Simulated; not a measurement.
Entries from a set of simulations; values are calculated unless marked as measured.

## Σ7 (111) twist boundary in a CdSe-CdTe solid solution (84 atoms): cost and accuracy of settings

The cell holds 84 atoms: 42 Cd, 27 Se and 15 Te. Cell: a = 11.631 Å, b = 11.631 Å, c = 21.369 Å, α = 90.0°, β = 90.0°, γ = 60.0°. It derives from CdSe and CdTe. zinc-blende CdSe (a = 6.2172 A); two grains turned against each other by 81.79 deg about [111]; 1 x 1 coincidence cells, 1 lattice periods a grain, two boundaries a cell, upper grain shifted by [0.351, 0.277] of the boundary cell and opened by 0 A, no atom removed; 15 of 42 Se sites given to Te at random (lattice constant by Vegard's rule between CdSe and CdTe); annealed from 300 K for 3 ps and minimised with a classical potential (cell length normal to the plane free). Regions: lower grain, 42 atoms (21 Cd, 13 Se and 8 Te); upper grain, 42 atoms (21 Cd, 7 Te and 14 Se). The structure's axis is c.

* method: Kohn-Sham DFT, PBE, PAW (set soft_2), plane waves (and 3 further levels or steps)
* program: unnamed code
* settings of one run: cutoff 420 eV, 1×1×1 k-mesh, Fermi-Dirac occupations, smearing width 0.025 eV
* cost: 7 runs, 12 min in all on 8 threads of Arm Neoverse V2, shared host (the runs of this entry)
* notes: One k-point samples the zone, so gaps and level spacings can miss the band edges. At 84 atoms the run with support functions medium takes roughly 2.0 times the time of plane waves (whose run also made extra analyses, so the like-for-like ratio is larger), in 21 SCF cycles against 10. The host structure and its lattice constant were typed by rule, without a check against the phase diagram. No spin–orbit coupling is included, so levels derived from the heavy atoms are approximate.
* free energy per atom: -7132.0451 eV/atom
* density: 5.815 g/cm³
* pressure: 2.821 GPa
* r.m.s. force component: 0.1663 eV/Å
* spacing of highest filled and lowest empty level: 0.1694 eV
* wall time of the 7 DFT runs: 12 min

Tightening the reference moves its forces by 0.078 % with a cutoff of 500 eV and 0.0029 % with the preset high at the same cutoff, within the tolerance. No finished run tests a denser k-mesh on its own, so convergence there is open, and in a cell without a clear gap sampling can be the largest error. Of the other numerical variants, support functions medium (0.38 %) stays within 1 % of the reference; cutoff 300 eV (1.7 %) lies over 1 %. Among the changes of functional, dispersion, potentials or spin set against this reference, functional LDA moves the forces most, by 67 meV/Å r.m.s. (40 %).

[Hosts, paths, dates, database ids (printed as entryN), source tags and the programs' standing remarks are cut or masked in the printed files.]
